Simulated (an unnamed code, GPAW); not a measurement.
## Screening of a field by 1T-HfS2 under 1T-MnSeTe, AA

Wanted: the out-of-plane polarisability of 1T-HfS2 under 1T-MnSeTe, AA.

Main program and level: GPAW 26.7.0 and the unnamed code; unnamed-code plane waves; layer without images along its normal, relaxation of atoms and in-plane cell, with D3(BJ) dispersion; PAW set soft_1, in the first sound run; inputs show where later runs differ.

## Step 1: The structure

The cell holds 6 atoms: 2 S, 1 Hf, 1 Te, 1 Mn and 1 Se. Its edges and angles: a = 3.639 Å, b = 3.639 Å, c = 27.282 Å, α = 90.0°, β = 90.0°, γ = 120.0°. Regions: layer 1: 1T-HfS2, 3 atoms (2 S and 1 Hf); layer 2: 1T-MnSeTe, 3 atoms (1 Te, 1 Mn and 1 Se). Vacuum lies along c.

## Step 2: Relaxation

Forces are removed first; all later runs use this geometry.

Contents of input.yaml:

```yaml
crystal:
  lattice:
    - [3.63863825, 0.0, 0.0]
    - [-1.819319125, 3.1511531597, 0.0]
    - [0.0, 0.0, 27.282416523]
  atoms:
    - { symbol: S, position: [0.6666666667, 0.3333333333, 0.3298828017] }
    - { symbol: Hf, position: [0.0, 0.0, 0.3887514725] }
    - { symbol: S, position: [0.3333333333, 0.6666666667, 0.4476201432] }
    - { symbol: Te, position: [0.6666666667, 0.3333333333, 0.5630791238] }
    - { symbol: Mn, position: [0.0, 0.0, 0.622384157], spin: 4.0 }
    - { symbol: Se, position: [0.3333333333, 0.6666666667, 0.6701171983] }
  periodic: [true, true, false]
magnetization:
  spin_polarized: true
kpoints:
  mp_grid: { grid: [9, 9, 1] }
hamiltonian:
  xc: pbe
  dispersion: d3bj
  pseudopotentials: { kind: paw, paw: { folder: soft_1 } }
scf:
  occupations: { method: fermi_dirac, width: 0.05 }
relax:
  f_tol: 0.01
  max_steps: 90
  cell: {}
```

Run with:

```console
dft run input.yaml --threads 4 --pin off --max-ram 8192MiB --backend cpu --events-out ev --progress --plain --runs-dir out
```

Numbers of over 12 decimals in the logs are rounded to 6 here.

The program printed:

```text
Warning: crystal.periodic: the lattice vector that does not repeat stood 0.000° off the slab's normal, 27.282 Å along it as the deck builds it. The run solves the slab on a vector along the normal, 42.365 Å long, with every atom where it was (on the deck's vector they left 18.00 Å outside them, and the widest stretch free of ions among them is 3.15 Å). A fractional position that the run reports is one of the run's ce [...]
crystal.periodic: the lattice vector that does not repeat stood 0.000° off the slab's normal, 27.282 Å along it as the deck builds it. The run solves the slab on a vector along the normal, 42.365 Å long, with every atom where it was (on the deck's vector they left 18.00 Å outside them, and the widest stretch free of ions among them is 3.15 Å). A fractional position that the run reports is one of the run's cell, which [...]
Engine: dft, aarch64-unknown-linux-gnu
Pseudopotentials: kind: paw
Pseudopotential: S, paw, valence charge 6, recommended cutoff 420 eV (normal), soft_1/S.paw
Pseudopotential: Hf, paw, valence charge 26, recommended cutoff 420 eV (normal), soft_1/Hf.paw
Pseudopotential: Te, paw, valence charge 16, recommended cutoff 420 eV (normal), soft_1/Te.paw
Pseudopotential: Mn, paw, valence charge 15, recommended cutoff 420 eV (normal), soft_1/Mn.paw
Pseudopotential: Se, paw, valence charge 16, recommended cutoff 420 eV (normal), soft_1/Se.paw
Functional definition: PBE
  parameter kappa = 0.804
  parameter beta = 0.066725
  exchange = pbe_x(kappa = kappa, mu = beta*pi^2/3)
  correlation = pbe_c(beta = beta)
Crystal: 6 atoms, lattice volume = 485.751 Å³
Basis set: ecut = 420 eV, 9357 PW (Γ), exchange–correlation on 50×50×576 points (8 copies of the dense FFT grid, shifted against one another)
Bands: 54, of which v1, the nominal top of the filled ones, is band 43 counted from 1 (42 counted from 0)
Symmetry: 6 space group operations
Space group: P3m1 (ITA 156), of the structure as read, at distance tolerance 7.9e-5 Å
Magnetic group: BNS 156.49 (UNI 1279), of the structure as read, at distance tolerance 7.9e-5 Å
k-points: 12 of 81 (time reversal used)
Non-local potential: S, projectors of the file, l = 0: 2, l = 1: 2, l = 2: 1
Non-local potential: Hf, projectors of the file, l = 0: 3, l = 1: 2, l = 2: 2, l = 3: 3
Non-local potential: Te, projectors of the file, l = 0: 2, l = 1: 2, l = 2: 2, l = 3: 1
Non-local potential: Mn, projectors of the file, l = 0: 3, l = 1: 2, l = 2: 3, l = 3: 1
Non-local potential: Se, projectors of the file, l = 0: 2, l = 1: 2, l = 2: 3, l = 3: 1
PAW form: soft (Blöchl's): semilocal exchange-correlation on the pseudo side does not see the compensation charge
PAW one-centre angular grid: S, 110 points (default); XC on 64 Gauss nodes
PAW one-centre angular grid: Hf, 590 points (default); XC on 64 Gauss nodes
PAW one-centre angular grid: Te, 590 points (default); XC on 64 Gauss nodes
PAW one-centre angular grid: Mn, 590 points (default); XC on 64 Gauss nodes
PAW one-centre angular grid: Se, 590 points (default); XC on 64 Gauss nodes
Starting moments: Σ|m| = 4 μB on 1 of 6 sites
Initial wavefunctions: pseudopotential atomic-orbital guess
Functional: x = pbe(κ = 0.804, μ = 0.219515), c = pbe(β = 0.066725)
SCF iter   1: F=—  HF=-33882.013717 eV  |F-HF|=—  |Δ(HF+E_count)|=         —  Δρ=1.31e-2 (↑1.31e-2 ↓1.24e-2)  dr2=5.18e0  dr2_m=1.81e-1  M=3.123 μB ∫|m|=3.981 μB  β_m=0.30  ethr=3.10e-3  ⟨swp⟩=15.6  Hψ=8344  notcnv=0  defer=13
Mixer restart at iter 1: flushing history
preconditioner: auto → LDOS  [metal: Δε(μ)=0.037 eV  Ē_g=10.516 eV  σ=0.050 eV  W_gap=0.18  n_scr=56 (ndim 8)  ℏωp=11.8 eV  f_vac=0.697  D(μ)=1.73/eV (n_scr^D=10)]
spin=Collinear: LDOS preconditioning applied to the charge; magnetization (m = ρ↑ − ρ↓) channel mixes plain (no charge-response kernel on spin).
SCF iter   2: F=—  HF=-33881.265024 eV  |F-HF|=—  |Δ(HF+E_count)|=   7.49e-1  Δρ=7.99e-3 (↑7.99e-3 ↓7.49e-3)  dr2=1.16e0  dr2_m=1.23e-1  M=3.043 μB ∫|m|=3.947 μB  β_m=0.37  ethr=3.10e-3  ⟨swp⟩=3.9  Hψ=2271  notcnv=0  defer=94
SCF iter   3: F=—  HF=-33881.313044 eV  |F-HF|=—  |Δ(HF+E_count)|=   4.80e-2  Δρ=4.82e-3 (↑4.82e-3 ↓4.71e-3)  dr2=2.09e-1  dr2_m=6.56e-2  M=2.993 μB ∫|m|=3.863 μB  β_m=0.54  ethr=1.37e-3  ⟨swp⟩=3.0  Hψ=2176  notcnv=0  defer=94
SCF iter   4: F=—  HF=-33881.478703 eV  |F-HF|=—  |Δ(HF+E_count)|=         —  Δρ=5.04e-3 (↑4.84e-3 ↓5.04e-3)  dr2=1.80e-2  dr2_m=1.06e-1  M=2.888 μB ∫|m|=3.517 μB  β_m=0.54  ethr=2.45e-4  ⟨swp⟩=3.7  Hψ=2472  notcnv=0  defer=88
SCF iter   5: F=—  HF=-33881.484457 eV  |F-HF|=—  |Δ(HF+E_count)|=   5.75e-3  Δρ=2.75e-3 (↑2.74e-3 ↓2.75e-3)  dr2=8.50e-3  dr2_m=3.30e-2  M=2.871 μB ∫|m|=3.456 μB  β_m=0.77  ethr=2.12e-5  ⟨swp⟩=3.2  Hψ=3097  notcnv=0  defer=87
SCF iter   6: F=—  HF=-33881.488002 eV  |F-HF|=—  |Δ(HF+E_count)|=   3.55e-3  Δρ=7.53e-4 (↑6.15e-4 ↓7.53e-4)  dr2=1.48e-2  dr2_m=9.94e-4  M=2.859 μB ∫|m|=3.383 μB  β_m=0.69  ethr=1.00e-5  ⟨swp⟩=3.0  Hψ=2962  notcnv=0  defer=87
SCF iter   7: F=—  HF=-33881.484828 eV  |F-HF|=—  |Δ(HF+E_count)|=   3.17e-3  Δρ=2.20e-4 (↑2.20e-4 ↓2.03e-4)  dr2=1.47e-3  dr2_m=5.62e-5  M=2.865 μB ∫|m|=3.381 μB  β_m=0.63  ethr=1.00e-5  ⟨swp⟩=2.9  Hψ=2990  notcnv=0  defer=84
SCF iter   8: F=—  HF=-33881.484627 eV  |F-HF|=—  |Δ(HF+E_count)|=   2.01e-4  Δρ=7.82e-5 (↑7.82e-5 ↓7.11e-5)  dr2=2.15e-4  dr2_m=6.78e-6  M=2.865 μB ∫|m|=3.379 μB  β_m=0.61  ethr=1.73e-6  ⟨swp⟩=2.7  Hψ=2610  notcnv=0  defer=84
SCF iter   9: F=—  HF=-33881.484640 eV  |F-HF|=—  |Δ(HF+E_count)|=   1.29e-5  Δρ=2.24e-5 (↑2.24e-5 ↓2.17e-5)  dr2=1.28e-5  dr2_m=8.52e-7  M=2.867 μB ∫|m|=3.380 μB  β_m=0.65  ethr=2.52e-7  ⟨swp⟩=3.1  Hψ=2110  notcnv=0  defer=84
SCF iter  10: F=—  HF=-33881.484647 eV  |F-HF|=—  |Δ(HF+E_count)|=   6.55e-6  Δρ=9.27e-6 (↑9.27e-6 ↓8.46e-6)  dr2=4.97e-6  dr2_m=1.65e-7  M=2.867 μB ∫|m|=3.379 μB  β_m=0.64  ethr=1.51e-8  ⟨swp⟩=3.2  Hψ=2784  notcnv=0  defer=84
SCF iter  11: F=—  HF=-33881.484647 eV  |F-HF|=—  |Δ(HF+E_count)|=   8.81e-7  Δρ=6.22e-6 (↑6.22e-6 ↓4.45e-6)  dr2=6.13e-7  dr2_m=9.99e-8  M=2.867 μB ∫|m|=3.379 μB  β_m=0.68  ethr=5.84e-9  ⟨swp⟩=2.7  Hψ=2134  notcnv=0  defer=84
SCF iter  12: F=—  HF=-33881.484648 eV  |F-HF|=—  |Δ(HF+E_count)|=   2.32e-7  Δρ=1.68e-6 (↑1.46e-6 ↓1.68e-6)  dr2=5.03e-8  dr2_m=6.29e-9  M=2.866 μB ∫|m|=3.379 μB  β_m=0.63  ethr=7.22e-10  ⟨swp⟩=3.1  Hψ=2469  notcnv=0  defer=84
SCF iter  13: F=-33881.484648 eV  HF=-33881.484648 eV  |F-HF|=1.18e-8  |Δ(HF+E_count)|=   2.16e-8  Δρ=1.02e-6 (↑5.38e-7 ↓1.02e-6)  dr2=3.99e-8  dr2_m=7.48e-10  M=2.866 μB ∫|m|=3.379 μB  ethr=5.92e-11  ⟨swp⟩=3.2  Hψ=5696  notcnv=0
[...]
relax step  15: F+E_penalty+E_count = -33881.93598147 eV  Δ(F+E_penalty+E_count) = -1.253e-5 eV  max|allowed force component| = 3.651e-3 eV/Å  Δτ_max = 0.0028 Å  P = -0.004 N/m  Ω = 481.506 Å³  energy of the carried Pulay correction = +4.091e-4 eV  fix = [c, alpha, beta]  reactions: c -0.000 N/m  (6 SCF iters, dr2 threshold 3.91e-8 eV, accepted)
Initial wavefunctions: pseudopotential atomic-orbital guess (no wavefunctions were taken with the density)
iter 1 solved again at ethr=2.40e-6 eV; its pass at ethr=3.10e-3 eV (dr2=2.04e-3 eV) is discarded
SCF iter   1: F=—  HF=-33881.935418 eV  |F-HF|=—  |Δ(HF+E_count)|=         —  Δρ=4.97e-6 (↑3.84e-6 ↓4.97e-6)  dr2=5.69e-7  dr2_m=8.37e-9  M=2.928 μB ∫|m|=3.480 μB  β_m=0.65  ethr=2.40e-6  ⟨swp⟩=5.0  Hψ=13400  notcnv=0
eigensolver tolerance schedule: the retry pair's looser diagonalisation over-reported the residual by 3582.53 of it (diagonalisation noise at an unbounded share of the residual, at the tolerance the schedule requests for it); recorded, not acted on — ethr = c·dr2/N_el stays at c = 1.0e-1
preconditioner: auto → LDOS  [metal: Δε(μ)=0.128 eV  Ē_g=10.623 eV  σ=0.050 eV  W_gap=0.48  n_scr=24 (ndim 8)  ℏωp=11.8 eV  f_vac=0.707  D(μ)=2.16/eV (n_scr^D=12)]
spin=Collinear: LDOS preconditioning applied to the charge; magnetization (m = ρ↑ − ρ↓) channel mixes plain (no charge-response kernel on spin).
SCF iter   2: F=—  HF=-33881.935562 eV  |F-HF|=—  |Δ(HF+E_count)|=   1.44e-4  Δρ=5.04e-6 (↑5.04e-6 ↓3.15e-6)  dr2=4.31e-7  dr2_m=1.47e-8  M=2.927 μB ∫|m|=3.480 μB  β_m=0.35  ethr=6.69e-10  ⟨swp⟩=5.9  Hψ=4739  notcnv=0
SCF iter   3: F=—  HF=-33881.935562 eV  |F-HF|=—  |Δ(HF+E_count)|=   9.90e-8  Δρ=2.66e-6 (↑2.66e-6 ↓1.88e-6)  dr2=1.28e-7  dr2_m=2.57e-9  M=2.927 μB ∫|m|=3.480 μB  β_m=0.68  ethr=5.07e-10  ⟨swp⟩=2.6  Hψ=1923  notcnv=0
SCF iter   4: F=—  HF=-33881.935562 eV  |F-HF|=—  |Δ(HF+E_count)|=   5.02e-8  Δρ=1.79e-6 (↑1.68e-6 ↓1.79e-6)  dr2=1.58e-7  dr2_m=3.27e-10  M=2.927 μB ∫|m|=3.480 μB  β_m=0.51  ethr=1.50e-10  ⟨swp⟩=3.7  Hψ=2627  notcnv=0
SCF iter   5: F=—  HF=-33881.935562 eV  |F-HF|=—  |Δ(HF+E_count)|=   3.25e-8  Δρ=7.78e-7 (↑7.50e-7 ↓7.78e-7)  dr2=2.59e-8  dr2_m=6.96e-11  M=2.927 μB ∫|m|=3.480 μB  β_m=0.76  ethr=1.50e-10  ⟨swp⟩=2.3  Hψ=1820  notcnv=0
SCF iter   6: F=—  HF=-33881.935562 eV  |F-HF|=—  |Δ(HF+E_count)|=   7.23e-9  Δρ=1.86e-7 (↑1.86e-7 ↓1.12e-7)  dr2=4.83e-10  dr2_m=1.69e-11  M=2.927 μB ∫|m|=3.480 μB  β_m=0.69  ethr=3.05e-11  ⟨swp⟩=3.2  Hψ=2215  notcnv=0
SCF iter   7: F=—  HF=-33881.935562 eV  |F-HF|=—  |Δ(HF+E_count)|=   3.03e-9  Δρ=7.59e-8 (↑7.51e-8 ↓7.59e-8)  dr2=1.40e-10  dr2_m=6.21e-12  M=2.927 μB ∫|m|=3.480 μB  β_m=0.69  ethr=1.00e-12  ⟨swp⟩=3.5  Hψ=2790  notcnv=0
SCF iter   8: F=—  HF=-33881.935562 eV  |F-HF|=—  |Δ(HF+E_count)|=   1.14e-9  Δρ=6.53e-8 (↑6.53e-8 ↓4.68e-8)  dr2=4.01e-11  dr2_m=9.13e-12  M=2.927 μB ∫|m|=3.480 μB  β_m=0.83  ethr=1.00e-12  ⟨swp⟩=1.8  Hψ=1457  notcnv=0
SCF iter   9: F=—  HF=-33881.935562 eV  |F-HF|=—  |Δ(HF+E_count)|=  1.16e-10  Δρ=3.31e-8 (↑3.31e-8 ↓1.58e-8)  dr2=6.74e-12  dr2_m=2.14e-12  M=2.927 μB ∫|m|=3.480 μB  β_m=0.88  ethr=1.00e-12  ⟨swp⟩=1.8  Hψ=1400  notcnv=0
SCF iter  10: F=-33881.935562 eV  HF=-33881.935562 eV  |F-HF|=2.04e-10  |Δ(HF+E_count)|=  2.69e-10  Δρ=2.22e-8 (↑2.22e-8 ↓9.45e-9)  dr2=5.66e-12  dr2_m=3.21e-13  M=2.927 μB ∫|m|=3.480 μB  ethr=1.00e-12  ⟨swp⟩=8.1  Hψ=7827  notcnv=0
WARN: dispersion: an atom stands within reach of a switch of its C6 between two reference coordination numbers of its element: through that C6 alone, e_disp changes by 0.025 eV or more while the distances to its neighbours run over a stretch of 0.05 Å that contains this geometry (sites counted from 0 in the run's list of atoms or, in a supercell that it derives, in that cell's: here a list of 6) — site 4 (Mn): coordination number 5.710 (about 5.50 to 5.92 with every neighbour 0.05 Å farther or nearer), switch near 5.763 between the references 1.641 (weight 0.97) and 9.885 (weight 0.03), e_disp changing by some 0.19 eV. [rest of the remark cut]
SCF 16 converged in 10 iterations: F = -33881.935562 eV  dr2 = 5.66e-12
relax step  16: F+E_penalty+E_count = -33881.93556173 eV  Δ(F+E_penalty+E_count) = +4.197e-4 eV  max|allowed force component| = 3.493e-3 eV/Å  Δτ_max = 0.0000 Å  P = -0.005 N/m  Ω = 481.506 Å³  fix = [c, alpha, beta]  reactions: c -0.000 N/m  stress off target by 4.85e-3 N/m on what of the cell is left free  SCF on the basis re-selected at this cell (its energy is not comparable with the rows above)  (10 SCF iters)
basis re-selected at this cell: Δ(F+E_penalty+E_count) = +4.197e-4 eV, ΔP = -0.000 N/m vs the last step (what re-selecting the basis moved, of the pressure what is left beyond the Pulay correction that the steps carried, after the strain that the cell walked since its last selection, with what the two solves' SCF thresholds leave and, on support functions, any second-order correction that the steps lacked; it is no m [...]
SCF converged after 10 iterations
Magnetization: 2.9275 μB (43.9637 up, 41.0363 down)
Absolute magnetization: 3.4802 μB (∫|ρ↑−ρ↓|, with the PAW one-centre terms)
Spin contamination: 0.2008 ħ² per cell (⟨S²⟩ above its minimum at these occupations)
Per-site moments (μB) at R_I (Å): [(-0.00032693, 1.049570), (0.00155087, 1.049570), (-0.00218662, 1.053335), (-0.101663, 1.116386), (2.958476, 1.027264), (-0.055347, 1.027264)]
Free energy (F): -33881.935562 eV
Harris-Foulkes:  -33881.935562 eV  (|F-HF|=2.04e-10)
Internal energy: -33881.918088 eV  (E = F + TS)
E sigma→0 (E₀):  -33881.926825 eV
Entropy (-TS):   -0.017474 eV (-2.912 meV/atom)
Fermi energy:    -5.156066 eV
--- Per-component energies (eV) ---
  E_band       = -2419.311010
  E_kinetic    = 1214.641869
  E_local      = -409033.600931  (includes V_loc(G=0)·N_el)
  E_nonlocal   = 300.290000
  E_hartree    = 203431.002689
  E_xc         = -759.561322
  E_vxc        = -749.949406  (∫ρ·V_xc dr)
  E_paw        = -17043.651453  (= ΣΔE_a)
  E_vpaw       = -1012.697441  (= ΣTr[D̂ρ^β])
  E_aug_tail   = -0.000095  (compensation charges beyond the density's cutoff)
  E_ewald      = 188010.926734
  E_disp       = -1.965581  (pairwise vdW)
  E_smearing   = -0.017474  (= −TS)
  E_closure    = 0.000000  (closes the sum)
  Σ components = -33881.935562   (vs F -33881.935562, Δ=0.00e0)
--- Forces (eV/Å), atoms counted from 1 ---
  atom   1  S      0.00000000    -0.00000000    -0.00001957
  atom   2  Hf     0.00000000    -0.00000000     0.00028817
  atom   3  S      0.00000000     0.00000000     0.00076134
  atom   4  Te     0.00000000     0.00000000     0.00349327
  atom   5  Mn     0.00000000     0.00000000    -0.00266404
  atom   6  Se    -0.00000000     0.00000000    -0.00185890
  max |Σ_I F_I| component: 2.72e-7 eV/Å
--- 2D stress c σ (N/m, compression-positive) ---
       -0.004854       0.000000      -0.000000
        0.000000      -0.004854       0.000000
       -0.000000       0.000000      -0.000000
  P = ½ c Tr σ = -0.0049 N/m
--- Relaxed structure (15 steps of the walk, 12 accepted, 1 SCFs on fresh bases) ---
  F+E_penalty+E_count = -33881.93556173 eV   max|allowed force component| = 3.493e-3 eV/Å   (the final SCF, on the basis selected at the relaxed cell)
  cell:  # Å, volume = 481.5059 Å³
    - [3.622703, 0, 0]
    - [-1.811352, 3.137353, 0]
    - [0, 0, 42.364833]
  atoms:
    - { symbol: S, position: [0.666667, 0.333333, 0.217700] }
    - { symbol: Hf, position: [2.314138897365064e-18, 0, 0.251901] }
    - { symbol: S, position: [0.333333, 0.666667, 0.286479] }
    - { symbol: Te, position: [0.666667, 0.333333, 0.358984] }
    - { symbol: Mn, position: [-1.913276564979014e-18, 0, 0.399526] }
    - { symbol: Se, position: [0.333333, 0.666667, 0.431432] }
```

It took 5.5 min on 4 threads of Arm Neoverse V1, shared host; peak memory 1.5 GiB; 21 min of CPU time.

Relaxation path:

```tsv
step	energy less that of the first step (eV)	largest force component (eV/Å)	volume (Å³)
1	0.0000	1.7697	485.75
2	-0.3708	3.2513	482.71
3	0.2126	2.5920	483.24
4	-0.3555	0.8579	485.58
5	-0.4188	0.5769	485.05
6	-0.4371	0.6592	480.81
7	-0.4478	0.3827	480.83
8	-0.4448	0.9009	481.33
9	-0.4505	0.1703	482.15
10	-0.4510	0.0739	481.70
11	-0.4511	0.0522	481.47
12	-0.4512	0.0509	481.33
13	-0.4513	0.0367	481.13
14	-0.4513	0.0250	481.26
15	-0.4513	0.0037	481.51
16*	-0.4509	0.0035	481.51
```

Relaxation steps marked * repeat the geometry before them on a plane-wave basis chosen anew for their cell, so energy and pressure can jump there. Relaxation steps 3, 4, 8 were tried and not accepted.

The run keeps the 6 symmetry operations that it works with, so distortions that break them were not tested.

```tsv
cell as run	before	after	change
a (Å)	3.639	3.623	-0.4 %
b (Å)	3.639	3.623	-0.4 %
```

The atoms that moved most (Å, along periodic axes as changes of fractional coordinates times the final cell, across vacuum about the mean position):

```tsv
atom	dx	dy	dz	length
S1	0.000	0.000	0.223	0.223
Te4	0.000	0.000	-0.154	0.154
S3	0.000	0.000	-0.076	0.076
Hf2	0.000	0.000	0.066	0.066
Mn5	0.000	0.000	-0.054	0.054
```

The relaxed structure:

```cif
data_structure
_symmetry_space_group_name_H-M 'P 1'
_symmetry_Int_Tables_number 1
_cell_length_a 3.6227
_cell_length_b 3.6227
_cell_length_c 42.3648
_cell_angle_alpha 90.000
_cell_angle_beta 90.000
_cell_angle_gamma 120.000
_cell_volume 481.51
loop_
_atom_site_label
_atom_site_type_symbol
_atom_site_fract_x
_atom_site_fract_y
_atom_site_fract_z
_atom_site_occupancy
S1 S 0.66667 0.33333 0.21770 1
Hf2 Hf 0.00000 0.00000 0.25190 1
S3 S 0.33333 0.66667 0.28648 1
Te4 Te 0.66667 0.33333 0.35898 1
Mn5 Mn 0.00000 0.00000 0.39953 1
Se6 Se 0.33333 0.66667 0.43143 1
```

Numbers from this step:

```
free energy            : -33881.9356 eV
smearing term TS       : 0.01747 eV
magnetization          : 2.927 μB
absolute magnetization : 3.480 μB
site moments           : -3.27e-4, 0.001551, -0.002187, -0.1017, 2.958, -0.05535 μB
symmetry operations    : 6
```

Site moment by atom:

```tsv
atom	site moment (μB)
S1	0.00
Hf2	0.00
S3	0.00
Te4	-0.10
Mn5	2.96
Se6	-0.06
```

The relaxation lowered the energy of the cell by 0.451 eV.

[end of part 1 of 2]

[Logs are printed without paths, hosts, clocks, repeated set-up lines and the standing remarks that a program may print on its own settings, such as how far it seeks lower states.]

[Hosts, paths, dates, database ids (printed as entryN), source tags and the programs' standing remarks are cut or masked in the printed files.]
